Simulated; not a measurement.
# Simulated STM of H-type VSe2, 2 layers, 3R stacking, part 4 of 5

Aim: Tersoff-Hamann images and vacuum spectra of H-type VSe2, 2 layers, 3R stacking.

Plane-wave DFT, LDA, built-in PAW (the session's first sound run).

So far, work function, upper face (eV): step 3 (images and spectra, LDA) 5.73; step 4 (another functional: hamiltonian.xc = "pbe") 5.40.

## 5. Another functional: hamiltonian.xc = "r2scan"

This step: plane-wave DFT, r2SCAN, built-in PAW; Tersoff-Hamann images, but for the change named below.

The geometry is kept and the functional is r2SCAN; other changes against the main runs: but for the change named below files and cutoff 420 → 500.

Contents of input.yaml:

```yaml
crystal:
  lattice:
    - [3.2338606538, 0.0, 0.0]
    - [-1.6169303269, 2.8006054785, 0.0]
    - [0.0, 0.0, 26.2296529731]
  atoms:
    - { symbol: Se, position: [0.3333333333, 0.6666666667, 0.3240607113], spin: 0.01 }
    - { symbol: V, position: [0.0, 0.0, 0.3847232326], spin: -0.47 }
    - { symbol: Se, position: [0.3333333333, 0.6666666667, 0.4443779176], spin: 0.01 }
    - { symbol: Se, position: [0.6666666667, 0.3333333333, 0.5556888311], spin: 0.01 }
    - { symbol: V, position: [0.3333333333, 0.6666666667, 0.6155043609], spin: -0.49 }
    - { symbol: Se, position: [0.6666666667, 0.3333333333, 0.6759392887] }
magnetization:
  spin_polarized: true
kpoints:
  mp_grid: { grid: [24, 24, 1] }
hamiltonian:
  xc: r2scan
scf:
  occupations: { method: fermi_dirac, width: 0.05 }
  convergence: { dr2_threshold: 1.0e-09 }
  n_extra_bands: 13
efield:
  axis: 3
  dipole_correction: true
  ramp_position: 0.97
  ramp_width: 0.06
output:
  band_densities: [{ e_range: [-1.5, 0] }, { e_range: [0, 1.5] }]
  write_potential: true
  write_density: true
  volumetric_format: npy
```

Started as:

```sh
$ dft run input.yaml --threads 8 --pin off --max-ram 12288MiB --backend cpu --events-out ev --progress --plain --runs-dir out
```

Numbers of over 12 decimals in the logs are rounded to 6 here.

The log of the run:

```text
[...]
Crystal: 6 atoms, lattice volume = 237.556 Å³
Basis set: ecut = 500 eV, 5957 PW (Γ), exchange–correlation on 96×96×768 points (64 copies of the dense FFT grid, shifted against one another)
Bands: 58, of which v1, the nominal top of the filled ones, is band 45 counted from 1 (44 counted from 0)
Symmetry: 6 space group operations
k-points: 61 of 576 (time reversal used)
[...]
Starting moments: Σ|m| = 0.99 μB on 5 of 6 sites
[...]
SCF iter   1: F=—  HF=-27749.555117 eV  |F-HF|=—  |Δ(HF+E_count)|=         —  Δρ=1.74e-2 (↑1.65e-2 ↓1.74e-2)  dr2=5.23e0  dr2_τ=1.81e-2  dr2_m=9.83e-3  M=-0.854 μB ∫|m|=0.992 μB  β_m=1.00  ethr=3.10e-3  p=-0.000 e·Å  D=-8.26e-9 V/Å  ΔV_dip=0.00 eV  dr2_dipole=8.88e-1  V_vac-E_F(+/−)=6.35/6.35 eV  ⟨swp⟩=10.2  Hψ=32165  notcnv=0  defer=38
[...]
SCF iter  32: F=-27751.365124 eV  HF=-27751.365124 eV  |F-HF|=8.73e-11  |Δ(HF+E_count)|=  1.60e-10  Δρ=5.89e-8 (↑5.89e-8 ↓3.10e-8)  dr2=1.11e-10  dr2_τ=2.50e-13  dr2_m=2.29e-12  M=-1.946 μB ∫|m|=2.772 μB  ethr=1.00e-12  p=0.003 e·Å  D=2.00e-3 V/Å  ΔV_dip=-0.05 eV  dr2_dipole=4.28e-11  V_vac-E_F(+/−)=5.34/5.39 eV  ⟨swp⟩=3.4  Hψ=16595  notcnv=0
SCF 1 converged in 32 iterations: F = -27751.365124 eV  dr2 = 1.11e-10
[...]
this state was not tested for a lower state beside it, because the mixer in use, unlike msr1, does not test its closes by its own steps (another_mixer; see scf.mixing.algorithm and scf.lower_state_search)
SCF converged after 32 iterations
an eigenvalue changed by more than its tolerance at an iteration that met the thresholds in force, so the SCF went on 2 times, its first undamped step at iteration 31: the last check found none over its tolerance
Magnetization: -1.9458 μB (44.0271 up, 45.9729 down)
Absolute magnetization: 2.7532 μB (∫|ρ↑−ρ↓|, with the PAW one-centre terms)
[...]
Per-site moments (μB) at R_I (Å): [(0.073780, 1.011906), (-0.944356, 1.004868), (0.066036, 1.004868), (0.067283, 1.005986), (-0.936767, 1.005986), (0.070799, 1.010311)]
Free energy (F): -27751.365124 eV
[...]
Internal energy: -27751.359564 eV  (E = F + TS)
E sigma→0 (E₀):  -27751.362344 eV
Entropy (-TS):   -0.005561 eV (-0.927 meV/atom)
Fermi energy:    2.660247 eV
Dipole field:    D = 0.001997 V/Å  (p = 0.002621 e·Å, saw-weighted, corrected)
Work function:   Φ+ = 5.3375 eV   Φ− = 5.3899 eV
[...]
--- Band table (eV; the first three rows and the last of 122) ---
  k-point 0 ↑: bands = [... 41 lower, 1.9237, 1.9730, 1.9730, 3.5502, 4.1404, 5.5261, 5.5261, 5.6352, ... 9 higher]
  k-point 1 ↑: bands = [... 41 lower, 1.9129, 1.9321, 1.9578, 3.5489, 4.1018, 5.4601, 5.5496, 5.5546, ... 9 higher]
  k-point 2 ↑: bands = [... 41 lower, 1.8051, 1.8169, 1.9445, 3.5390, 3.9848, 5.3031, 5.3643, 5.6056, ... 9 higher]
  k-point 60 ↓: bands = [... 41 lower, -0.7865, 0.6523, 0.7576, 2.2824, 2.3298, 3.1189, 3.1390, 4.3283, ... 9 higher]
--- Band densities, each state counted as filled ---
  window                                       electrons  max residual (eV)  cut levels
  e_range: [-1.5, 0]                 2.276042 + 3.100694             2.9e-6           0
  e_range: [0, 1.5]                  2.000000 + 3.050347             4.3e-4           0
```

Run time: 2.3 min. Hardware: 8 threads of Arm Neoverse V2, shared host; peak memory 2.9 GiB.

This step gave:

```yaml
energy_at_zero_smearing: -27751.3623 eV
total_moment: -1.946 μB
site_moments: 0.07378, -0.9444, 0.06604, 0.06728, -0.9368, 0.07080 μB
work_function_upper_face: 5.337 eV
work_function_lower_face: 5.390 eV
dipole_along_the_normal: 0.002621 e·Å
decay_constant_at_minus_1p5_v: 1.352 Å⁻¹
decay_constant_at_plus_1p5_v: 1.195 Å⁻¹
step_between_the_vacuum_levels: -0.05237 eV
```

Tip height over the top atom over a1 and a2. Constant current at the density 1.127e-04 e/Å^3, sample bias -1.5 V.

Ten even steps from '0' (2.84 Å) to '9' (3.14 Å):
```
222333444445544444333222
223333333333333333333222
333333222222222233333333
333322222222222223333333
433322111111112233344444
443221100000112234444544
443221000000122344555555
543221000001223455666665
543221000012234566777766
543221000122345677777776
553221001223556778888776
653221112235667888988876
543221122345678899998876
543222223456788999998876
543222234567889999998876
543323345677899999998776
443333445678899999988765
433333456778999999987765
433334456778899998877654
333334456778888888776544
322334556777888877765543
222334456677777776654433
222334455666666665544332
222334445555655554443322
```
Columns: a1 from 0 to 0.958; rows upwards: a2 from 0 to 0.958.

Tip height over the top atom over a1 and a2. Constant current at the density 1.055e-04 e/Å^3, sample bias -1.5 V, tip polarisation 0.4 along the up spin.

Values in Å, 12 rows by 16 columns, each cell a mean:
```
2.92 2.93 2.94 2.94 2.96 2.96 2.97 2.98 2.97 2.97 2.96 2.95 2.94 2.93 2.93 2.92
2.94 2.94 2.93 2.92 2.92 2.92 2.92 2.92 2.92 2.92 2.92 2.93 2.93 2.94 2.94 2.94
2.96 2.95 2.92 2.91 2.88 2.87 2.87 2.87 2.89 2.90 2.93 2.95 2.96 2.97 2.98 2.97
2.99 2.96 2.92 2.89 2.86 2.84 2.85 2.87 2.90 2.93 2.97 2.99 3.01 3.02 3.02 3.01
3.00 2.97 2.92 2.88 2.85 2.85 2.87 2.91 2.95 2.99 3.03 3.05 3.06 3.07 3.06 3.04
3.01 2.97 2.92 2.89 2.87 2.89 2.93 2.97 3.02 3.05 3.08 3.10 3.10 3.10 3.08 3.05
3.01 2.97 2.92 2.90 2.91 2.93 2.98 3.02 3.07 3.09 3.12 3.13 3.13 3.11 3.08 3.05
2.99 2.96 2.93 2.92 2.95 2.98 3.03 3.06 3.10 3.12 3.14 3.14 3.13 3.11 3.08 3.04
2.97 2.94 2.93 2.94 2.98 3.01 3.05 3.09 3.12 3.13 3.14 3.13 3.11 3.09 3.05 3.01
2.95 2.93 2.94 2.96 2.99 3.03 3.06 3.09 3.11 3.12 3.11 3.10 3.08 3.05 3.01 2.98
2.93 2.93 2.94 2.96 2.99 3.02 3.05 3.07 3.08 3.08 3.07 3.06 3.03 3.01 2.97 2.95
2.92 2.92 2.94 2.96 2.98 3.00 3.02 3.03 3.03 3.03 3.02 3.00 2.98 2.96 2.94 2.92
```
Columns: a1 from 0 to 0.958; rows upwards: a2 from 0 to 0.958.

Tip height over the top atom over a1 and a2. Constant current at the density 9.043e-05 e/Å^3, sample bias +1.5 V.

Ten even steps from '0' (2.93 Å) to '9' (3.05 Å):
```
666655555444444555556666
665555444333334445555666
665544333222233344556666
655443322111223344556666
655432211111122345566666
654332100000123345666666
554321000000123455667766
554321000001234556777776
543211000011234567777776
543211000112345677888776
543211001123456788888876
543221112234567889998876
543322223345678899998876
544332334456788999998876
554333345567889999998876
554444455678899999998876
555445556778999999998776
655555667788999999988776
655556667788999999887766
665666677788888888877766
666666677778888887777666
666666667777777777766666
666666666666666666666666
666666655555555555666666
```
Columns: a1 from 0 to 0.958; rows upwards: a2 from 0 to 0.958.

Tip height over the top atom over a1 and a2. Constant current at the density 7.906e-05 e/Å^3, sample bias +1.5 V, tip polarisation 0.4 along the up spin.

Ten even steps from '0' (2.90 Å) to '9' (3.07 Å):
```
555555555444444555555555
555554444333334444555555
555544333222233344555566
555443322111223344555666
554432211111122344556666
554332110001123345566666
554321100001123455666666
554321000001234556777776
543211000011234567777776
543211000112345677888776
543211111123456788888876
543221112234567889998876
543322223345678899998876
544332334456788999998876
554333345567889999998876
554444455678899999998876
554444556778999999998776
555555567788999999988776
555555667788999999887766
555556667788888888877666
555566667778888887776666
555666667777777777766666
555666666666666666666665
555555555555555555555555
```
Columns: a1 from 0 to 0.958; rows upwards: a2 from 0 to 0.958.

Site moment by atom:

```
atom  site moment (μB)
 Se1             0.074
  V2            -0.944
 Se3             0.066
 Se4             0.067
  V5            -0.937
 Se6             0.071
```

The work function comes to 5.34 eV, -0.39 eV from the first level.

## 6. The same run with other settings

This step: plane-wave DFT, LDA, built-in PAW; Tersoff-Hamann images.

A run with a changed input: it repeats the earlier run that gave the images with kpoints.mp_grid.grid from [24, 24, 1] to [5, 5, 1]; its output block differs too.

input.yaml: that of step 5 with these lines changed.

```diff
@@ -15,5 +15,5 @@
 kpoints:
-  mp_grid: { grid: [24, 24, 1] }
+  mp_grid: { grid: [5, 5, 1] }
 hamiltonian:
-  xc: r2scan
+  xc: lda
 scf:
```

The log of the run:

```text
[...]
Crystal: 6 atoms, lattice volume = 237.556 Å³
Basis set: ecut = 420 eV, 4695 PW (Γ)
Bands: 58, of which v1, the nominal top of the filled ones, is band 45 counted from 1 (44 counted from 0)
Symmetry: 6 space group operations
k-points: 5 of 25 (time reversal used)
[...]
Starting moments: Σ|m| = 0.99 μB on 5 of 6 sites
[...]
SCF iter   1: F=—  HF=-27257.535969 eV  |F-HF|=—  |Δ(HF+E_count)|=         —  Δρ=2.23e-2 (↑1.33e-2 ↓2.23e-2)  dr2=5.13e0  dr2_m=1.62e-1  M=-0.274 μB ∫|m|=0.308 μB  β_m=0.43  ethr=3.10e-3  p=-0.000 e·Å  D=-1.87e-8 V/Å  ΔV_dip=0.00 eV  dr2_dipole=6.96e-1  V_vac-E_F(+/−)=6.58/6.58 eV  ⟨swp⟩=9.5  Hψ=2553  notcnv=0
[...]
SCF iter  16: F=-27258.194221 eV  HF=-27258.194221 eV  |F-HF|=1.82e-11  |Δ(HF+E_count)|=  5.17e-10  Δρ=4.12e-8 (↑3.48e-8 ↓4.12e-8)  dr2=2.65e-11  dr2_m=4.30e-13  M=-0.719 μB ∫|m|=0.839 μB  ethr=1.00e-12  p=0.001 e·Å  D=8.29e-4 V/Å  ΔV_dip=-0.02 eV  dr2_dipole=2.63e-12  V_vac-E_F(+/−)=5.71/5.73 eV  ⟨swp⟩=1.4  Hψ=1305  notcnv=0
SCF 1 converged in 16 iterations: F = -27258.194221 eV  dr2 = 2.65e-11
[...]
SCF converged after 16 iterations
Magnetization: -0.7189 μB (44.6405 up, 45.3595 down)
Absolute magnetization: 0.8377 μB (∫|ρ↑−ρ↓|, with the PAW one-centre terms)
[...]
Per-site moments (μB) at R_I (Å): [(0.00646407, 1.011906), (-0.267344, 1.004868), (0.0081982, 1.004868), (0.010648, 1.005986), (-0.353423, 1.005986), (0.00730913, 1.010311)]
Free energy (F): -27258.194221 eV
[...]
Internal energy: -27258.153443 eV  (E = F + TS)
E sigma→0 (E₀):  -27258.173832 eV
Entropy (-TS):   -0.040777 eV (-6.796 meV/atom)
Fermi energy:    2.255669 eV
Dipole field:    D = 0.000831 V/Å  (p = 0.001092 e·Å, saw-weighted, corrected)
Work function:   Φ+ = 5.7051 eV   Φ− = 5.7269 eV
[...]
--- Band table (eV; the first three rows and the last of 10) ---
  k-point 0 ↑: bands = [... 41 lower, 1.7659, 1.7979, 1.7979, 2.5655, 3.2251, 5.2378, 5.2378, 5.3705, ... 9 higher]
  k-point 1 ↑: bands = [... 41 lower, 1.2154, 1.2198, 1.6485, 2.3850, 2.5181, 4.2442, 4.4184, 4.5548, ... 9 higher]
  k-point 2 ↑: bands = [... 41 lower, 1.1718, 1.5615, 1.7080, 1.9049, 1.9591, 4.0058, 4.0828, 4.1789, ... 9 higher]
  k-point 4 ↓: bands = [... 41 lower, -0.3367, 0.7561, 0.9428, 2.3239, 2.3875, 3.6074, 3.6427, 4.2200, ... 9 higher]
--- Band densities, each state counted as filled ---
  window                                       electrons  max residual (eV)  cut levels
  e_range: [-1.5, 0]                 3.960000 + 4.280000             1.8e-6           0
  e_range: [0, 1.5]                  1.520000 + 1.760000             2.1e-4           0
```

Wall time 4 s (8 threads); peak memory 0.88 GiB; 27 s of CPU time.

```
                                                   quantity  this run  earlier run  difference
                             work function, upper face (eV)     5.705        5.725      -0.020
                              dipole along the normal (e·Å)  0.001092      9.89e-4      1.0e-4
                                          total moment (μB)   -0.7189       -1.091        0.37
                             decay constant at -1.5 V (Å⁻¹)     1.379        1.373      0.0061
               corrugation at -1.5 V, setpoint from 3 Å (Å)    0.3848       0.4016      -0.017
corrugation at -1.5 V, setpoint from 3 Å, polarised tip (Å)    0.3972       0.4127      -0.016
                             decay constant at +1.5 V (Å⁻¹)     1.232        1.234     -0.0026
               corrugation at +1.5 V, setpoint from 3 Å (Å)    0.2153       0.2083      0.0070
```

What moves beyond 0.01 in its unit (for the dipole 0.5 % and 5e-5 e·Å, for corrugations under 0.1 Å a tenth of their size): total moment (+0.372 μB), dipole along the normal (+0.000103 e·Å), work function, upper face (-0.0202 eV), corrugation at -1.5 V, setpoint from 3 Å (-0.0168 Å) and corrugation at -1.5 V, setpoint from 3 Å, polarised tip (-0.0155 Å).

The change shows in the results, which are not taken further.

[end of part 4 of 5]

[Logs are printed without paths, hosts, clocks, repeated set-up lines and the standing remarks that a program may print on its own settings, such as how far it seeks lower states.]

[Hosts, paths, dates, database ids (printed as entryN), source tags and the programs' standing remarks are cut or masked in the printed files.]
